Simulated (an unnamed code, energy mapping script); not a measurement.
# ScNiO2 in the infinite layer structure: energy mapping under LDA+U (6.6 eV) (strain along z +3 %), part 2 of 3

How strongly do the moments of ScNiO2 in the infinite layer structure couple under LDA+U (6.6 eV)? The plan is to run several orders and fit a Heisenberg model.

LDA with U = 6.6 eV on Ni d, ortho-atomic projectors; plane waves, U on orthogonalised atomic orbitals unless named otherwise, collinear spin, no spin–orbit coupling.

So far. Step 4 (Run 2 (compensated +−; cell A, 8 atoms)): The run ends antiferromagnetic, 1.18 meV a magnetic atom above the parallel order of its cell (energies taken at zero occupation width, not the printed F). Step 5 (Run 3 (parallel; cell B, 8 atoms)): The run ends ferromagnetic. For each magnetic atom its energy differs from the parallel run of the first cell by -2.12 meV, an error that one common reference would have brought in.

### Step 6. Run 4 (compensated +−; cell B, 8 atoms)

This order reverses 0 of the 2 neighbours at 2.96 Å, 2 of the 4 neighbours at 3.84 Å and 4 of the 8 neighbours at 4.85 Å, counted for an average magnetic atom.

input.yaml

```yaml
crystal:
  lattice:
    - [0.0, 0.0, 2.9654304589]
    - [3.839275391, 0.0, 0.0]
    - [0.0, 7.678550782, 0.0]
  atoms:
    - { symbol: Sc, position: [0.5, 0.5, 0.25] }
    - { symbol: Sc, position: [0.5, 0.5, 0.75] }
    - { symbol: Ni, position: [0.0, 0.0, 0.0], spin: 2.0 }
    - { symbol: Ni, position: [0.0, 0.0, 0.5], spin: -2.0 }
    - { symbol: O, position: [0.0, 0.5, 0.0] }
    - { symbol: O, position: [0.0, 0.5, 0.5] }
    - { symbol: O, position: [0.0, 0.0, 0.25] }
    - { symbol: O, position: [0.0, 0.0, 0.75] }
magnetization:
  spin_polarized: true
kpoints:
  mp_grid: { grid: [12, 9, 5] }
hamiltonian:
  xc: lda
  hubbard:
    sites:
      - { species: Ni, l: d, u_eff: 6.6 }
      - { site: 2, l: d, u_eff: 6.6, starting_ns: [{ spin: up, occupation_matrix: ni2_major }, { spin: down, occupation_matrix: ni2_minor }] }
      - { site: 3, l: d, u_eff: 6.6, starting_ns: [{ spin: up, occupation_matrix: ni2_minor }, { spin: down, occupation_matrix: ni2_major }] }
    projectors: ortho-atomic
    occupation_matrices:
      ni2_major:
        matrix:
          - [0.931, 0.0, 0.0, 0.0, 0.0]
          - [0.0, 0.981, 0.0, 0.0, 0.0]
          - [0.0, 0.0, 0.981, 0.0, 0.0]
          - [0.0, 0.0, 0.0, 0.901, 0.0]
          - [0.0, 0.0, 0.0, 0.0, 0.986]
      ni2_minor:
        matrix:
          - [0.907, 0.0, 0.0, 0.0, 0.0]
          - [0.0, 0.975, 0.0, 0.0, 0.0]
          - [0.0, 0.0, 0.975, 0.0, 0.0]
          - [0.0, 0.0, 0.0, 0.163, 0.0]
          - [0.0, 0.0, 0.0, 0.0, 0.981]
scf:
  occupations: { method: fermi_dirac, width: 0.04 }
output:
  eigenvalues: true
```

Run with:

```sh
$ dft run input.yaml --threads 4 --pin off --max-ram 8192MiB --backend cpu --events-out ev --progress --plain --runs-dir out
```

Numbers of over 12 decimals in the logs are rounded to 6 here.

Output:

```text
[...]
Crystal: 8 atoms, lattice volume = 87.421 Å³
Basis set: ecut = 420 eV, 1717 PW (Γ)
Bands: 52, of which v1, the nominal top of the filled ones, is band 41 counted from 1 (40 counted from 0)
Symmetry: 8 space group operations
[...]
k-points: 105 of 540
[...]
Starting moments: Σ|m| = 4 μB on 2 of 8 sites
[...]
k-point 1 ↑: bands = [... 37 lower, 10.2405, 10.4407, 10.6008, 11.3643, 11.8893, 12.5625, 14.2146, 14.2388, ... 7 higher]
  k-point 2 ↑: bands = [... 37 lower, 10.4099, 10.5975, 10.6290, 11.1263, 12.1211, 12.3752, 14.2433, 14.2876, ... 7 higher]
  k-point 104 ↓: bands = [... 37 lower, 10.8577, 10.9999, 11.7585, 12.8352, 13.0128, 13.4370, 14.1980, 14.3388, ... 7 higher]
Occupation matrices written to <dir>
[key lines of the parts left out:]
SCF converged after 17 iterations
Magnetization: 0.0000 μB (41.0000 up, 41.0000 down)
Free energy (F): -17947.056244 eV
Fermi energy:    12.623997 eV
```

Wall time 13 s (4 threads of Arm Neoverse V1, shared host); peak memory 0.99 GiB; 52 s of CPU time.

The run ends antiferromagnetic, 96.99 meV a magnetic atom above the parallel order of its cell (energies taken at zero occupation width, not the printed F).

### Step 7. Order 5: parallel, cell C of 8 atoms

A new cell needs its own zero of energy.

This run holds the same structure in another cell (a 2.965 → 4.851 Å, b 3.839 → 4.851 Å, c 7.679 → 4.851 Å, α 90.0 → 104.6°, β 90.0 → 111.9°, γ 90.0 → 111.9°).

input.yaml

```yaml
crystal:
  lattice:
    - [3.839275391, 0.0, 2.9654304589]
    - [0.0, -3.839275391, -2.9654304589]
    - [0.0, 3.839275391, -2.9654304589]
  atoms:
    - { symbol: Sc, position: [0.5, 0.25, 0.75] }
    - { symbol: Sc, position: [0.5, 0.75, 0.25] }
    - { symbol: Ni, position: [0.0, 0.5, 0.5], spin: 2.0 }
    - { symbol: Ni, position: [0.0, 0.0, 0.0], spin: 2.0 }
    - { symbol: O, position: [0.5, 0.75, 0.75] }
    - { symbol: O, position: [0.5, 0.25, 0.25] }
    - { symbol: O, position: [0.0, 0.25, 0.75] }
    - { symbol: O, position: [0.0, 0.75, 0.25] }
magnetization:
  spin_polarized: true
kpoints:
  mp_grid: { grid: [9, 9, 9] }
hamiltonian:
  xc: lda
  hubbard:
    sites:
      - { species: Ni, l: d, u_eff: 6.6 }
      - { site: 2, l: d, u_eff: 6.6, starting_ns: [{ spin: up, occupation_matrix: ni2_major }, { spin: down, occupation_matrix: ni2_minor }] }
      - { site: 3, l: d, u_eff: 6.6, starting_ns: [{ spin: up, occupation_matrix: ni2_major }, { spin: down, occupation_matrix: ni2_minor }] }
    projectors: ortho-atomic
    occupation_matrices:
      ni2_major:
        matrix:
          - [0.931, 0.0, 0.0, 0.0, 0.0]
          - [0.0, 0.981, 0.0, 0.0, 0.0]
          - [0.0, 0.0, 0.981, 0.0, 0.0]
          - [0.0, 0.0, 0.0, 0.901, 0.0]
          - [0.0, 0.0, 0.0, 0.0, 0.986]
      ni2_minor:
        matrix:
          - [0.907, 0.0, 0.0, 0.0, 0.0]
          - [0.0, 0.975, 0.0, 0.0, 0.0]
          - [0.0, 0.0, 0.975, 0.0, 0.0]
          - [0.0, 0.0, 0.0, 0.163, 0.0]
          - [0.0, 0.0, 0.0, 0.0, 0.981]
scf:
  occupations: { method: fermi_dirac, width: 0.04 }
output:
  eigenvalues: true
```

Output:

```text
[...]
Crystal: 8 atoms, lattice volume = 87.421 Å³
Basis set: ecut = 420 eV, 1729 PW (Γ)
Bands: 52, of which v1, the nominal top of the filled ones, is band 41 counted from 1 (40 counted from 0)
Symmetry: 32 space group operations
[...]
k-points: 75 of 729
[...]
Starting moments: Σ|m| = 4 μB on 2 of 8 sites
[...]
k-point 1 ↑: bands = [... 37 lower, 10.3889, 10.4399, 10.5932, 10.8926, 11.9639, 12.3823, 13.9626, 14.1460, ... 7 higher]
  k-point 2 ↑: bands = [... 37 lower, 10.2470, 10.4975, 10.5415, 10.7130, 12.3904, 13.1100, 13.6444, 14.2544, ... 7 higher]
  k-point 74 ↓: bands = [... 37 lower, 11.0866, 11.2727, 11.2727, 13.5974, 14.2891, 14.8811, 15.3931, 15.5674, ... 7 higher]
Occupation matrices written to <dir>
[key lines of the parts left out:]
SCF converged after 15 iterations
Magnetization: 1.5273 μB (41.7636 up, 40.2364 down)
Free energy (F): -17947.250472 eV
Fermi energy:    12.711988 eV
```

It took 16 s on 4 threads; peak memory 0.86 GiB; 63 s of CPU time.

The run ends ferromagnetic. For each magnetic atom its energy differs from the parallel run of the first cell by -3.82 meV, an error that one common reference would have brought in.

### Step 8. Run 6 (compensated +−; cell C, 8 atoms)

This order reverses 2 of the 2 neighbours at 2.96 Å, 4 of the 4 neighbours at 3.84 Å and 0 of the 8 neighbours at 4.85 Å, counted for an average magnetic atom.

input.yaml, as its differences from that of step 7:

```diff
@@ -9,3 +9,3 @@
     - { symbol: Ni, position: [0.0, 0.5, 0.5], spin: 2.0 }
-    - { symbol: Ni, position: [0.0, 0.0, 0.0], spin: 2.0 }
+    - { symbol: Ni, position: [0.0, 0.0, 0.0], spin: -2.0 }
     - { symbol: O, position: [0.5, 0.75, 0.75] }
@@ -24,3 +24,3 @@
       - { site: 2, l: d, u_eff: 6.6, starting_ns: [{ spin: up, occupation_matrix: ni2_major }, { spin: down, occupation_matrix: ni2_minor }] }
-      - { site: 3, l: d, u_eff: 6.6, starting_ns: [{ spin: up, occupation_matrix: ni2_major }, { spin: down, occupation_matrix: ni2_minor }] }
+      - { site: 3, l: d, u_eff: 6.6, starting_ns: [{ spin: up, occupation_matrix: ni2_minor }, { spin: down, occupation_matrix: ni2_major }] }
     projectors: ortho-atomic
```

Output:

```text
[...]
Crystal: 8 atoms, lattice volume = 87.421 Å³
Basis set: ecut = 420 eV, 1729 PW (Γ)
Bands: 52, of which v1, the nominal top of the filled ones, is band 41 counted from 1 (40 counted from 0)
Symmetry: 16 space group operations
[...]
k-points: 75 of 729
[...]
Starting moments: Σ|m| = 4 μB on 2 of 8 sites
[...]
k-point 1 ↑: bands = [... 37 lower, 10.9239, 11.0515, 11.4190, 11.8099, 11.9109, 12.4748, 13.9238, 13.9806, ... 7 higher]
  k-point 2 ↑: bands = [... 37 lower, 10.7958, 10.9596, 11.2785, 12.0469, 12.2102, 13.1644, 14.1231, 14.1491, ... 7 higher]
  k-point 74 ↓: bands = [... 37 lower, 11.0769, 11.2687, 11.2687, 11.8714, 13.3905, 14.1200, 14.7432, 15.1834, ... 7 higher]
Occupation matrices written to <dir>
[key lines of the parts left out:]
SCF converged after 15 iterations
Magnetization: 0.0000 μB (41.0000 up, 41.0000 down)
Free energy (F): -17946.942119 eV
Fermi energy:    12.224364 eV
```

Run time: 9 s. Hardware: 4 threads; peak memory 0.84 GiB.

The run ends antiferromagnetic, 156.03 meV a magnetic atom above the parallel order of its cell (energies taken at zero occupation width, not the printed F).

### Step 9. Parallel start in cell D (8 atoms)

A new cell needs its own zero of energy.

This run holds the same structure in another cell (a 4.851 → 2.965 Å, b 4.851 → 5.430 Å, c 4.851 → 5.430 Å, α 104.6 → 90.0°, β 111.9 → 90.0°, γ 111.9 → 90.0°).

input.yaml

```yaml
crystal:
  lattice:
    - [0.0, 0.0, -2.9654304589]
    - [3.839275391, 3.839275391, 0.0]
    - [3.839275391, -3.839275391, 0.0]
  atoms:
    - { symbol: Sc, position: [0.5, 0.5, 0.0] }
    - { symbol: Sc, position: [0.5, 0.0, 0.5] }
    - { symbol: Ni, position: [0.0, 0.0, 0.0], spin: 2.0 }
    - { symbol: Ni, position: [0.0, 0.5, 0.5], spin: 2.0 }
    - { symbol: O, position: [0.0, 0.25, 0.25] }
    - { symbol: O, position: [0.0, 0.75, 0.75] }
    - { symbol: O, position: [0.0, 0.25, 0.75] }
    - { symbol: O, position: [0.0, 0.75, 0.25] }
magnetization:
  spin_polarized: true
kpoints:
  mp_grid: { grid: [12, 7, 7] }
hamiltonian:
  xc: lda
  hubbard:
    sites:
      - { species: Ni, l: d, u_eff: 6.6 }
      - { site: 2, l: d, u_eff: 6.6, starting_ns: [{ spin: up, occupation_matrix: ni2_major }, { spin: down, occupation_matrix: ni2_minor }] }
      - { site: 3, l: d, u_eff: 6.6, starting_ns: [{ spin: up, occupation_matrix: ni2_major }, { spin: down, occupation_matrix: ni2_minor }] }
    projectors: ortho-atomic
    occupation_matrices:
      ni2_major:
        matrix:
          - [0.931, 0.0, 0.0, 0.0, 0.0]
          - [0.0, 0.981, 0.0, 0.0, 0.0]
          - [0.0, 0.0, 0.981, 0.0, 0.0]
          - [0.0, 0.0, 0.0, 0.901, 0.0]
          - [0.0, 0.0, 0.0, 0.0, 0.986]
      ni2_minor:
        matrix:
          - [0.907, 0.0, 0.0, 0.0, 0.0]
          - [0.0, 0.975, 0.0, 0.0, 0.0]
          - [0.0, 0.0, 0.975, 0.0, 0.0]
          - [0.0, 0.0, 0.0, 0.163, 0.0]
          - [0.0, 0.0, 0.0, 0.0, 0.981]
scf:
  occupations: { method: fermi_dirac, width: 0.04 }
output:
  eigenvalues: true
```

Output:

```text
[...]
Crystal: 8 atoms, lattice volume = 87.421 Å³
Basis set: ecut = 420 eV, 1701 PW (Γ)
Bands: 52, of which v1, the nominal top of the filled ones, is band 41 counted from 1 (40 counted from 0)
Symmetry: 32 space group operations
[...]
k-points: 70 of 588
[...]
Starting moments: Σ|m| = 4 μB on 2 of 8 sites
[...]
k-point 1 ↑: bands = [... 37 lower, 10.1048, 10.1197, 10.8414, 10.8824, 11.8973, 13.4262, 13.8544, 14.2223, ... 7 higher]
  k-point 2 ↑: bands = [... 37 lower, 10.3440, 10.6681, 10.8175, 10.8880, 12.1664, 13.1935, 13.2869, 14.2591, ... 7 higher]
  k-point 69 ↓: bands = [... 37 lower, 10.7644, 11.4988, 11.5255, 14.1400, 14.2918, 14.3967, 14.4936, 14.9713, ... 7 higher]
Occupation matrices written to <dir>
[key lines of the parts left out:]
SCF converged after 15 iterations
Magnetization: 1.5620 μB (41.7810 up, 40.2190 down)
Free energy (F): -17947.247478 eV
Fermi energy:    12.696729 eV
```

The job ended after 15 s (4 threads; peak memory 0.82 GiB; 56 s of CPU time).

The run ends ferromagnetic. For each magnetic atom its energy differs from the parallel run of the first cell by -1.88 meV, an error that one common reference would have brought in.

### Step 10. Order 8: compensated +−, cell D of 8 atoms

This order reverses 0 of the 2 neighbours at 2.96 Å, 4 of the 4 neighbours at 3.84 Å and 8 of the 8 neighbours at 4.85 Å, counted for an average magnetic atom.

input.yaml, as its differences from that of step 9:

```diff
@@ -9,3 +9,3 @@
     - { symbol: Ni, position: [0.0, 0.0, 0.0], spin: 2.0 }
-    - { symbol: Ni, position: [0.0, 0.5, 0.5], spin: 2.0 }
+    - { symbol: Ni, position: [0.0, 0.5, 0.5], spin: -2.0 }
     - { symbol: O, position: [0.0, 0.25, 0.25] }
@@ -24,3 +24,3 @@
       - { site: 2, l: d, u_eff: 6.6, starting_ns: [{ spin: up, occupation_matrix: ni2_major }, { spin: down, occupation_matrix: ni2_minor }] }
-      - { site: 3, l: d, u_eff: 6.6, starting_ns: [{ spin: up, occupation_matrix: ni2_major }, { spin: down, occupation_matrix: ni2_minor }] }
+      - { site: 3, l: d, u_eff: 6.6, starting_ns: [{ spin: up, occupation_matrix: ni2_minor }, { spin: down, occupation_matrix: ni2_major }] }
     projectors: ortho-atomic
```

Output:

```text
[...]
Crystal: 8 atoms, lattice volume = 87.421 Å³
Basis set: ecut = 420 eV, 1701 PW (Γ)
Bands: 52, of which v1, the nominal top of the filled ones, is band 41 counted from 1 (40 counted from 0)
Symmetry: 16 space group operations
[...]
k-points: 70 of 588
[...]
Starting moments: Σ|m| = 4 μB on 2 of 8 sites
[...]
k-point 1 ↑: bands = [... 37 lower, 10.3603, 11.1796, 11.2219, 11.7829, 11.8267, 13.2899, 14.1308, 14.1913, ... 7 higher]
  k-point 2 ↑: bands = [... 37 lower, 10.5034, 11.0220, 11.1754, 12.0003, 12.0514, 13.0567, 14.1628, 14.3531, ... 7 higher]
  k-point 69 ↓: bands = [... 37 lower, 10.6824, 10.7973, 10.9324, 12.4921, 14.0149, 14.1539, 14.2451, 14.3638, ... 7 higher]
Occupation matrices written to <dir>
[key lines of the parts left out:]
SCF converged after 19 iterations
Magnetization: 0.0000 μB (41.0000 up, 41.0000 down)
Free energy (F): -17946.960506 eV
Fermi energy:    12.275985 eV
```

The job ended after 10 s (4 threads; peak memory 0.8 GiB; 39 s of CPU time).

The run ends antiferromagnetic, 144.29 meV a magnetic atom above the parallel order of its cell (energies taken at zero occupation width, not the printed F).

### Step 11. Run 9 (parallel; cell E, 8 atoms)

The parallel order again, as the reference for this cell.

This run holds the same structure in another cell (a 2.965 → 3.839 Å, b 5.430 → 4.851 Å, c 5.430 → 4.851 Å, α 90.0 → 104.6°).

input.yaml

```yaml
crystal:
  lattice:
    - [3.839275391, 0.0, 0.0]
    - [0.0, 3.839275391, 2.9654304589]
    - [0.0, -3.839275391, 2.9654304589]
  atoms:
    - { symbol: Sc, position: [0.5, 0.5, 0.0] }
    - { symbol: Sc, position: [0.5, 0.0, 0.5] }
    - { symbol: Ni, position: [0.0, 0.0, 0.0], spin: 2.0 }
    - { symbol: Ni, position: [0.0, 0.5, 0.5], spin: 2.0 }
    - { symbol: O, position: [0.5, 0.0, 0.0] }
    - { symbol: O, position: [0.5, 0.5, 0.5] }
    - { symbol: O, position: [0.0, 0.25, 0.75] }
    - { symbol: O, position: [0.0, 0.75, 0.25] }
magnetization:
  spin_polarized: true
kpoints:
  mp_grid: { grid: [9, 8, 8] }
hamiltonian:
  xc: lda
  hubbard:
    sites:
      - { species: Ni, l: d, u_eff: 6.6 }
      - { site: 2, l: d, u_eff: 6.6, starting_ns: [{ spin: up, occupation_matrix: ni2_major }, { spin: down, occupation_matrix: ni2_minor }] }
      - { site: 3, l: d, u_eff: 6.6, starting_ns: [{ spin: up, occupation_matrix: ni2_major }, { spin: down, occupation_matrix: ni2_minor }] }
    projectors: ortho-atomic
    occupation_matrices:
      ni2_major:
        matrix:
          - [0.931, 0.0, 0.0, 0.0, 0.0]
          - [0.0, 0.981, 0.0, 0.0, 0.0]
          - [0.0, 0.0, 0.981, 0.0, 0.0]
          - [0.0, 0.0, 0.0, 0.901, 0.0]
          - [0.0, 0.0, 0.0, 0.0, 0.986]
      ni2_minor:
        matrix:
          - [0.907, 0.0, 0.0, 0.0, 0.0]
          - [0.0, 0.975, 0.0, 0.0, 0.0]
          - [0.0, 0.0, 0.975, 0.0, 0.0]
          - [0.0, 0.0, 0.0, 0.163, 0.0]
          - [0.0, 0.0, 0.0, 0.0, 0.981]
scf:
  occupations: { method: fermi_dirac, width: 0.04 }
output:
  eigenvalues: true
```

Output:

```text
[...]
Crystal: 8 atoms, lattice volume = 87.421 Å³
Basis set: ecut = 420 eV, 1721 PW (Γ)
Bands: 52, of which v1, the nominal top of the filled ones, is band 41 counted from 1 (40 counted from 0)
Symmetry: 16 space group operations
[...]
k-points: 105 of 576
[...]
Starting moments: Σ|m| = 4 μB on 2 of 8 sites
[...]
k-point 1 ↑: bands = [... 37 lower, 9.9124, 9.9354, 10.0733, 10.2495, 11.8370, 11.9573, 14.2281, 14.2585, ... 7 higher]
  k-point 2 ↑: bands = [... 37 lower, 9.8904, 9.9621, 10.1646, 10.1667, 11.5488, 12.3906, 14.2489, 14.2734, ... 7 higher]
  k-point 104 ↓: bands = [... 37 lower, 11.2533, 11.2896, 11.4776, 13.5228, 14.2969, 14.4691, 14.8942, 15.0217, ... 7 higher]
Occupation matrices written to <dir>
[key lines of the parts left out:]
SCF converged after 15 iterations
Magnetization: 1.5303 μB (41.7652 up, 40.2348 down)
Free energy (F): -17947.247723 eV
Fermi energy:    12.701295 eV
```

The job ended after 22 s (4 threads; peak memory 1 GiB).

The run ends ferromagnetic. For each magnetic atom its energy differs from the parallel run of the first cell by -2.25 meV, an error that one common reference would have brought in.

(Continued in part 3 of 3.)

[Logs and program files are shortened in this print: banners, set-up blocks, solver, clock and traceback lines can be left out without a mark of their own.]

[Logs are printed without paths, hosts, clocks, repeated set-up lines and the standing remarks that a program may print on its own settings, such as how far it seeks lower states.]

[Hosts, paths, dates, database ids (printed as entryN), source tags and the programs' standing remarks are cut or masked in the printed files.]

[Where a cell is said to come from a database of computed structures, the database is the Materials Project.]
